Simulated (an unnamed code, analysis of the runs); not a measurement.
# Scatterers in a linear C chain, part 4 of 5

Which defect blocks the current most, and in which spin?

unnamed code; DFT PBE, plane waves, PAW; relaxation of a chain's period (the session's first sound run).

So far, transmission at the energy nearest the Fermi level, one spin: step 4 (the open system, 16 atoms, defect one atom moved sideways …) 1.65; step 7 (18 atoms, defect HH set into the chain) 0.0282.

## Step 9: Relaxation of the scattering region, 17 atoms, defect Cl placed at the side, top site

This step: DFT PBE, plane waves, PAW; relaxation of a junction in a chain, ends held (unnamed code).

System of this step: linear C chain, Cl placed at the side, top site. The cell holds 17 atoms: 16 C and 1 Cl. Its edges and angles: a = 7.500 Å, b = 7.500 Å, c = 20.520 Å, α = 90.0°, β = 90.0°, γ = 90.0°. Regions: held atoms, 7 atoms (7 C); free atoms, 10 atoms (9 C and 1 Cl). Vacuum lies along a and b. The structure's axis is c.

10 atoms at the defect are free to relax, while 7 stay where the perfect chain has them, so that the ends still repeat as a lead.

Contents of input.yaml:

```yaml
crystal:
  lattice:
    - [7.5, 0.0, 0.0]
    - [0.0, 7.5, 0.0]
    - [0.0, 0.0, 20.5202488107]
  atoms:
    - { symbol: C, position: [0.5, 0.5, 0.0] }
    - { symbol: C, position: [0.5, 0.5, 0.0625] }
    - { symbol: C, position: [0.5, 0.5, 0.125] }
    - { symbol: C, position: [0.5, 0.5, 0.1875] }
    - { symbol: C, position: [0.5, 0.5, 0.25] }
    - { symbol: C, position: [0.5, 0.5, 0.3125] }
    - { symbol: C, position: [0.5, 0.5, 0.375] }
    - { symbol: C, position: [0.5, 0.5, 0.4375] }
    - { symbol: C, position: [0.5, 0.5, 0.5] }
    - { symbol: C, position: [0.5, 0.5, 0.5625] }
    - { symbol: C, position: [0.5, 0.5, 0.625] }
    - { symbol: C, position: [0.5, 0.5, 0.6875] }
    - { symbol: C, position: [0.5, 0.5, 0.75] }
    - { symbol: C, position: [0.5, 0.5, 0.8125] }
    - { symbol: C, position: [0.5, 0.5, 0.875] }
    - { symbol: C, position: [0.5, 0.5, 0.9375] }
    - { symbol: Cl, position: [0.5, 0.730213333, 0.5] }
kpoints:
  mp_grid: { grid: [1, 1, 3] }
scf:
  occupations: { method: fermi_dirac, width: 0.05 }
hamiltonian:
  xc: pbe
relax:
  constraints: [{ sites: [0, 1, 2, 3, 13, 14, 15] }]
  f_tol: 0.03
  max_steps: 40
```

The run is started by

```
$ dft run input.yaml --threads 4 --pin off --max-ram 8192MiB --backend cpu --events-out ev --progress --plain --runs-dir out
```

Numbers of over 12 decimals in the logs are rounded to 6 here.

Log:

```text
[...]
Crystal: 17 atoms, lattice volume = 1154.264 Å³
Basis set: ecut = 420 eV, 22613 PW (Γ), exchange–correlation on 108×108×288 points (8 copies of the dense FFT grid, shifted against one another)
Bands: 53, of which v1, the nominal top of the filled ones, is band 36 counted from 1 (35 counted from 0)
Symmetry: 4 space group operations
[...]
k-points: 2 of 3
[...]
SCF iter   1: F=—  HF=-5076.216343 eV  |F-HF|=—  |Δ(HF+E_count)|=         —  Δρ=5.12e-3  dr2=9.15e-1  ethr=1.77e-3  ⟨swp⟩=12.0  Hψ=676  notcnv=0  defer=8
[...]
SCF iter   8: F=-5076.120740 eV  HF=-5076.120745 eV  |F-HF|=4.71e-6  |Δ(HF+E_count)|=   1.46e-5  Δρ=2.72e-5  dr2=1.43e-5  ethr=3.17e-8  ⟨swp⟩=4.5  Hψ=341  notcnv=0
SCF 1 converged in 8 iterations: F = -5076.120740 eV  dr2 = 1.43e-5
[...]
relax step   1: F+E_penalty+E_count = -5076.12073990 eV  Δ(F+E_penalty+E_count) = +0.000e0 eV  max|allowed force component| = 6.385e0 eV/Å  Δτ_max = 0.0000 Å  (8 SCF iters, dr2 threshold 2.25e-5 eV, accepted)
[...]
SCF iter   8: F=-5077.116341 eV  HF=-5077.116342 eV  |F-HF|=7.35e-7  |Δ(HF+E_count)|=   9.88e-6  Δρ=1.34e-5  dr2=2.42e-6  ethr=2.01e-8  ⟨swp⟩=4.0  Hψ=264  notcnv=0
SCF 2 converged in 8 iterations: F = -5077.116341 eV  dr2 = 2.42e-6
[...]
relax step   2: F+E_penalty+E_count = -5077.11634114 eV  Δ(F+E_penalty+E_count) = -9.956e-1 eV  max|allowed force component| = 3.797e0 eV/Å  Δτ_max = 0.1903 Å  (8 SCF iters, dr2 threshold 1.00e-4 eV, accepted)
[...]
SCF iter   8: F=-5077.922975 eV  HF=-5077.923016 eV  |F-HF|=4.11e-5  |Δ(HF+E_count)|=   4.91e-6  Δρ=3.75e-5  dr2=5.20e-5  ethr=1.41e-7  ⟨swp⟩=3.0  Hψ=353  notcnv=0
SCF 3 converged in 8 iterations: F = -5077.922975 eV  dr2 = 5.20e-5
[...]
relax step   3: F+E_penalty+E_count = -5077.92297530 eV  Δ(F+E_penalty+E_count) = -8.066e-1 eV  max|allowed force component| = 2.129e0 eV/Å  Δτ_max = 0.1946 Å  (8 SCF iters, dr2 threshold 1.00e-4 eV, accepted)
[...]
relax step   4: F+E_penalty+E_count = -5078.35133328 eV  Δ(F+E_penalty+E_count) = -4.284e-1 eV  max|allowed force component| = 1.770e0 eV/Å  Δτ_max = 0.1949 Å  (7 SCF iters, dr2 threshold 1.00e-4 eV, accepted)
[...]
relax step   5: F+E_penalty+E_count = -5078.50907532 eV  Δ(F+E_penalty+E_count) = -1.577e-1 eV  max|allowed force component| = 1.004e0 eV/Å  Δτ_max = 0.1930 Å  (7 SCF iters, dr2 threshold 1.00e-4 eV, accepted)
[...]
relax step   6: F+E_penalty+E_count = -5078.59318827 eV  Δ(F+E_penalty+E_count) = -8.411e-2 eV  max|allowed force component| = 5.224e-1 eV/Å  Δτ_max = 0.2000 Å  (7 SCF iters, dr2 threshold 1.00e-4 eV, accepted)
[...]
relax step   7: F+E_penalty+E_count = -5078.61114384 eV  Δ(F+E_penalty+E_count) = -1.796e-2 eV  max|allowed force component| = 2.010e-1 eV/Å  Δτ_max = 0.1043 Å  (6 SCF iters, dr2 threshold 7.40e-5 eV, accepted)
[...]
relax step   8: F+E_penalty+E_count = -5078.61448797 eV  Δ(F+E_penalty+E_count) = -3.344e-3 eV  max|allowed force component| = 5.998e-2 eV/Å  Δτ_max = 0.0339 Å  (6 SCF iters, dr2 threshold 5.98e-6 eV, accepted)
SCF iter   1: F=—  HF=-5078.617327 eV  |F-HF|=—  |Δ(HF+E_count)|=         —  Δρ=9.98e-4  dr2=6.94e-3  ethr=1.05e-4  ⟨swp⟩=3.0  Hψ=229  notcnv=0  defer=17
[...]
SCF iter   9: F=-5078.614729 eV  HF=-5078.614729 eV  |F-HF|=9.21e-9  |Δ(HF+E_count)|=   2.80e-8  Δρ=1.02e-6  dr2=1.97e-8  ethr=1.41e-10  ⟨swp⟩=4.0  Hψ=314  notcnv=0
SCF 9 converged in 9 iterations: F = -5078.614729 eV  dr2 = 1.97e-8
relax step   9: F+E_penalty+E_count = -5078.61472856 eV  Δ(F+E_penalty+E_count) = -2.406e-4 eV  max|allowed force component| = 1.438e-2 eV/Å  Δτ_max = 0.0152 Å  (9 SCF iters, accepted)
SCF converged after 9 iterations
Free energy (F): -5078.614729 eV
[...]
Internal energy: -5078.522410 eV  (E = F + TS)
E sigma→0 (E₀):  -5078.568569 eV
Entropy (-TS):   -0.092319 eV (-5.431 meV/atom)
Fermi energy:    -3.681044 eV
[...]
--- Forces (eV/Å), atoms counted from 1 ---
  atom   1  C      0.00000000     0.00122868     0.00000000
  atom   2  C     -0.00000000    -0.00612624    -0.34710562
  atom   3  C     -0.00000000    -0.01639465     0.78432506
  atom   4  C     -0.00000000     0.01693970     0.33213204
  atom   5  C      0.00000000     0.00176091     0.01293649
  atom   6  C      0.00000000    -0.00014030    -0.01438021
  atom   7  C      0.00000000    -0.00009533     0.00926812
  atom   8  C      0.00000000     0.00011333     0.00379245
  atom   9  C      0.00000000     0.00472623     0.00000000
  atom  10  C     -0.00000000     0.00011333    -0.00379245
  atom  11  C      0.00000000    -0.00009533    -0.00926812
  atom  12  C      0.00000000    -0.00014030     0.01438021
  atom  13  C      0.00000000     0.00176091    -0.01293649
  atom  14  C     -0.00000000     0.01693970    -0.33213204
  atom  15  C     -0.00000000    -0.01639465    -0.78432506
  atom  16  C      0.00000000    -0.00612624     0.34710562
  atom  17  Cl     0.00000000     0.00199717     0.00000000
  max |Σ_I F_I| component: 6.69e-5 eV/Å
--- Relaxed structure (9 steps of the walk, 9 accepted, 0 SCFs on fresh bases) ---
  F+E_penalty+E_count = -5078.61472856 eV   max|allowed force component| = 1.438e-2 eV/Å
  atoms:
    - { symbol: C, position: [0.5, 0.5, 0.0] }
    - { symbol: C, position: [0.5, 0.5, 0.0625] }
    - { symbol: C, position: [0.5, 0.5, 0.125] }
    - { symbol: C, position: [0.5, 0.5, 0.1875] }
    - { symbol: C, position: [0.5, 0.503323, 0.251125] }
    - { symbol: C, position: [0.5, 0.509411, 0.313412] }
    - { symbol: C, position: [0.5, 0.526919, 0.377248] }
    - { symbol: C, position: [0.5, 0.549028, 0.438466] }
    - { symbol: C, position: [0.5, 0.620501, 0.5] }
    - { symbol: C, position: [0.5, 0.549028, 0.561534] }
    - { symbol: C, position: [0.5, 0.526919, 0.622752] }
    - { symbol: C, position: [0.5, 0.509411, 0.686588] }
    - { symbol: C, position: [0.5, 0.503323, 0.748875] }
    - { symbol: C, position: [0.5, 0.5, 0.812500] }
    - { symbol: C, position: [0.5, 0.5, 0.875] }
    - { symbol: C, position: [0.5, 0.5, 0.937500] }
    - { symbol: Cl, position: [0.5, 0.861063, 0.5] }
```

Run time: 22 s. Hardware: 4 threads of Arm Neoverse V2, shared host; peak memory 1 GiB.

This run has no spin polarisation although its electron count is odd.

The steps of the relaxation:

```csv
step,energy less that of the first step (eV),largest force component (eV/Å)
1,0.0000,6.3853
2,-0.9956,3.7974
3,-1.8022,2.1289
4,-2.2306,1.7698
5,-2.3883,1.0036
6,-2.4724,0.5224
7,-2.4904,0.2010
8,-2.4937,0.0600
9,-2.4940,0.0144
```

The run keeps the 4 symmetry operations that it works with, so distortions that break them were not tested.

The atoms that moved most (Å):

```csv
atom,dx,dy,dz,length
Cl17,0.000,0.981,0.000,0.981
C9,0.000,0.904,0.000,0.904
C10,0.000,0.368,-0.020,0.368
C8,0.000,0.368,0.020,0.368
C7,0.000,0.202,0.046,0.207
C11,0.000,0.202,-0.046,0.207
C12,0.000,0.071,-0.019,0.073
C6,0.000,0.071,0.019,0.073
```

Numbers from this step:

| Item | Value |
| --- | --- |
| energy at zero smearing | -5078.5686 eV |

The largest force component on a free atom ends at 0.014 eV/Å, under the limit of 0.03. Cl ends nearest to C at 1.80 Å. 1 atom of the wire itself, hydrogen apart, moved by over 0.45 Å, up to 0.90 Å.

## Step 10: Transmission between the leads, 17 atoms, defect Cl placed at the side, top site

This step: DFT PBE, plane waves, PAW; transmission of a junction in a chain (unnamed code).

The transmission is computed for this geometry in the same way.

Contents of input.yaml:

```yaml
crystal:
  lattice:
    - [7.5, 0.0, 0.0]
    - [0.0, 7.5, 0.0]
    - [0.0, 0.0, 20.5202488107]
  atoms:
    - { symbol: C, position: [0.5, 0.5, 0.0] }
    - { symbol: C, position: [0.5, 0.5, 0.0625] }
    - { symbol: C, position: [0.5, 0.5, 0.125] }
    - { symbol: C, position: [0.5, 0.5, 0.1875] }
    - { symbol: C, position: [0.5, 0.5033232982, 0.2511250515] }
    - { symbol: C, position: [0.5, 0.509410849, 0.3134120138] }
    - { symbol: C, position: [0.5, 0.5269185694, 0.3772483427] }
    - { symbol: C, position: [0.5, 0.5490283201, 0.4384661267] }
    - { symbol: C, position: [0.5, 0.6205009853, 0.5] }
    - { symbol: C, position: [0.5, 0.5490283201, 0.5615338733] }
    - { symbol: C, position: [0.5, 0.5269185694, 0.6227516573] }
    - { symbol: C, position: [0.5, 0.509410849, 0.6865879862] }
    - { symbol: C, position: [0.5, 0.5033232982, 0.7488749485] }
    - { symbol: C, position: [0.5, 0.5, 0.8125] }
    - { symbol: C, position: [0.5, 0.5, 0.875] }
    - { symbol: C, position: [0.5, 0.5, 0.9375] }
    - { symbol: Cl, position: [0.5, 0.86106281, 0.5] }
kpoints:
  mp_grid: { grid: [1, 1, 6] }
scf:
  occupations: { method: fermi_dirac, width: 0.05 }
hamiltonian:
  xc: pbe
output:
  transmission:
    e_range: [-2, 2]
    de: 0.035
    kmesh: [1, 1]
    reduced_basis: true
    leads: [[15, 0]]
  dos: { projected: true, e_range: [-4, 3] }
  write_potential: true
  write_density: true
  volumetric_format: npy
```

Log:

```text
[...]
Crystal: 17 atoms, lattice volume = 1154.264 Å³
Basis set: ecut = 420 eV, 22613 PW (Γ)
Bands: 53, of which v1, the nominal top of the filled ones, is band 36 counted from 1 (35 counted from 0)
Symmetry: 4 space group operations
[...]
k-points: 4 of 6
[...]
SCF iter   1: F=—  HF=-5078.650562 eV  |F-HF|=—  |Δ(HF+E_count)|=         —  Δρ=3.40e-3  dr2=8.99e-2  ethr=1.77e-3  ⟨swp⟩=13.0  Hψ=1373  notcnv=0  defer=18
[...]
SCF iter  10: F=-5078.657858 eV  HF=-5078.657858 eV  |F-HF|=2.20e-8  |Δ(HF+E_count)|=   5.45e-8  Δρ=9.19e-7  dr2=3.29e-8  ethr=1.41e-10  ⟨swp⟩=24.0  Hψ=1208  notcnv=0
SCF 1 converged in 10 iterations: F = -5078.657858 eV  dr2 = 3.29e-8
[...]
transmission: 26 of 156 steps passed
transmission: 52 of 156 steps passed
[...]
transmission: 156 of 156 steps passed
[...]
SCF converged after 10 iterations
Free energy (F): -5078.657858 eV
[...]
Internal energy: -5078.586307 eV  (E = F + TS)
E sigma→0 (E₀):  -5078.622083 eV
Entropy (-TS):   -0.071551 eV (-4.209 meV/atom)
Fermi energy:    -3.683268 eV
[...]
--- Band table (eV) ---
  k-point 0: bands = [... 32 lower, -5.5940, -4.9676, -3.6654, -3.6530, -3.5873, -2.5527, -1.0654, -0.7947, ... 13 higher]
  k-point 1: bands = [... 32 lower, -5.4457, -4.9250, -4.0581, -3.6434, -3.2435, -2.4724, -1.4118, -0.9844, ... 13 higher]
  k-point 2: bands = [... 32 lower, -5.1670, -4.8418, -4.4323, -3.7488, -2.8183, -2.3009, -1.8665, -1.2589, ... 13 higher]
  k-point 3: bands = [... 32 lower, -4.9312, -4.7998, -4.6962, -3.8002, -2.4865, -2.2097, -2.1989, -1.3935, ... 13 higher]
--- Transmission ---
  basis      : 497 plane waves across, 26 finite elements along
  points     : 1, standing for a mesh of 1 x 1
  unconverged: the k-mesh may be too coarse, since an axis without vacuum has one point: set a kmesh with more there, and mesh_tolerance
[...]
filled         : 11.9 meV under the level at which it is neutral
    channels       : 2.000000e0 a spin
[...]
junction   : crystal 0 to crystal 0, 0.11 to 19.35 Å
    transmission   : 1.066433e0 a spin
[...]
conductance    : 1.4689e14 S/m² at 300 K (1.4689e14 on every other energy)
[...]
resistance     : 3.1779e-3 Ω µm² beyond half of each lead's own
```

It took 17 s on 4 threads; peak memory 1.3 GiB.

This step gave:

```yaml
energy_at_zero_smearing: -5078.6221 eV
transmission_at_the_energy_nearest_the_fermi_level_one_spin: 1.066
step_of_the_lead_s_hamiltonian: 6.5 meV
conductance_of_the_junction: 1.066 G₀
```

Table of transmission, one spin by energy, zero at the Fermi level:

energy (eV), transmission, one spin and a bar from the least value:
```
    -2.00       0.74 
    -1.90       0.78 ###
    -1.79       0.81 #####
    -1.69       0.84 #######
    -1.58       0.86 ########
    -1.48       0.88 ##########
    -1.37       0.90 ###########
    -1.23       0.93 #############
    -1.12       0.94 ##############
    -1.02       0.96 ###############
    -0.92       0.98 ################
    -0.81       0.99 #################
    -0.70       1.01 ##################
    -0.60       1.02 ###################
    -0.49       1.03 ####################
    -0.39       1.04 ####################
    -0.28       1.05 #####################
    -0.18       1.06 #####################
    -0.07       1.06 ######################
    -0.01       1.07 ######################
     0.07       1.07 ######################
     0.17       1.07 ######################
     0.28       1.07 ######################
     0.38       1.07 ######################
     0.48       1.07 ######################
     0.59       1.06 ######################
     0.69       1.06 ######################
     0.80       1.06 ######################
     0.91       1.06 ######################
     1.01       1.06 ######################
     1.11       1.07 ######################
     1.22       1.07 ######################
     1.36       1.08 #######################
     1.47       1.09 ########################
     1.57       1.11 #########################
     1.68       1.12 ##########################
     1.78       1.14 ###########################
     1.89       1.16 ############################
     1.99       1.19 ##############################
```

The open channels of the lead, one spin stays at 2 for energy from -2 to 1.99 eV.

Projected DOS an atom over height of the atomic layer and energy from the Fermi level. Layers: C C C C C C C C CCl C C C C C C C (hydrogen named only where alone); broadened by a Gaussian of 0.15 eV, since few k-points sample the long cell.

Ten even steps from '_' (0.03 states/eV) to '@' (1.64 states/eV), each cell a mean:
```
::__::__....__::__::__....__::__
..__..__..................__..__
________________________________
________________________________
________________________________
__::__::__::__::__::__::__::__::
__--__--__::__::..::__::__--__--
________________________________
________________________________
________________..______________
--__::....::__--..--__::....::__
--__::....::__::__::__::....::__
..__..____..__......__..____..__
________..____..::..____..______
__::..__--__::::::::::__--__..::
__::..__--__..--==--..__--__..::
__..____..__....##....__..____..
::____::..__::..@@..::__..::____
==..__==::__==--**--==__::==__..
..____....__....--....__....____
__..--..__::--..::..--::__..--..
__--**::__==**--..--**==__::**--
```
Columns: height of the atomic layer (Å) from 0 to 19.2; rows upwards: energy from the Fermi level (eV) from -3.98 to 1.47.

The conductance is 1.07 G₀, with 2 channels a spin open in the lead. The lead's Hamiltonian steps by 6.5 meV, which the program lets pass, though it counts in the error estimate.

## Step 11: Landauer integrals, 17 atoms

This step: Landauer integrals over the computed T(E), interpolated linearly between its energies (analysis of the runs above).

Numbers from this step:

| Property | Result |
| --- | --- |
| conductance at 300 K, interpolated from T(E) | 1.066 G₀ |
| thermopower at 300 K | -0.1765 μV/K |
| Lorenz number over L0 | 0.9989 |

T(E) held rigid; rough near sharp steps of T(E). Table of conductance at 300 K by shift of the leads' level:

```csv
shift of the leads' level (eV),conductance at 300 K (G₀)
-1.65,0.845
-1.55,0.866
-1.40,0.896
-1.30,0.914
-1.20,0.931
-1.10,0.948
-0.95,0.972
-0.85,0.987
-0.75,1.00
-0.65,1.02
-0.50,1.03
-0.40,1.04
-0.30,1.05
-0.15,1.06
-0.05,1.06
0.05,1.07
0.15,1.07
0.30,1.07
0.40,1.07
0.50,1.07
0.65,1.06
0.75,1.06
0.85,1.06
0.95,1.06
1.10,1.07
1.20,1.07
1.30,1.08
1.40,1.09
1.55,1.11
1.65,1.12
```

T(E) held rigid; rough near sharp steps of T(E). Thermopower at 300 K against shift of the leads' level:

shift of the leads' level (eV), thermopower at 300 K (μV/K) and a bar from the least value:
```
    -1.65      -2.01 
    -1.55      -1.76 ####
    -1.40      -1.52 #######
    -1.30      -1.42 ########
    -1.20      -1.34 #########
    -1.10      -1.28 ##########
    -0.95      -1.18 ############
    -0.85      -1.10 #############
    -0.75      -1.02 ##############
    -0.65      -0.92 ###############
    -0.50      -0.76 ##################
    -0.40      -0.65 ###################
    -0.30      -0.53 #####################
    -0.15      -0.34 #######################
    -0.05      -0.23 #########################
     0.05      -0.13 ###########################
     0.15      -0.04 ############################
     0.30       0.06 #############################
     0.40       0.10 ##############################
     0.50       0.12 ##############################
     0.65       0.10 ##############################
     0.75       0.05 #############################
     0.85      -0.02 ############################
     0.95      -0.11 ###########################
     1.10      -0.28 ########################
     1.20      -0.41 #######################
     1.30      -0.55 #####################
     1.40      -0.69 ###################
     1.55      -0.91 ###############
     1.65      -1.05 #############
```

The two levels move by half the bias each and T(E) is held rigid. Current from the zero-bias T(E) against bias:

```
bias (V)  current from the zero-bias T(E) (μA)
   0.000                                     0
   0.100                                  8.26
   0.200                                  16.5
   0.300                                  24.8
   0.400                                  33.0
   0.500                                  41.3
   0.600                                  49.5
   0.700                                  57.7
   0.800                                  65.9
   0.900                                  74.0
   1.000                                  82.2
   1.100                                  90.3
   1.200                                  98.4
   1.300                                   106
   1.400                                   114
   1.500                                   122
   1.600                                   130
   1.700                                   138
   1.800                                   146
   1.900                                   154
   2.000                                   162
```

The thermopower is -0.176 μV/K. The Lorenz ratio is 1.00, where the Wiedemann-Franz law gives 1. Moving the level by up to 0.1 eV either way gives -0.29 to -0.079 μV/K.

[end of part 4 of 5]

[Logs are printed without paths, hosts, clocks, repeated set-up lines and the standing remarks that a program may print on its own settings, such as how far it seeks lower states.]

[Hosts, paths, dates, database ids (printed as entryN), source tags and the programs' standing remarks are cut or masked in the printed files.]
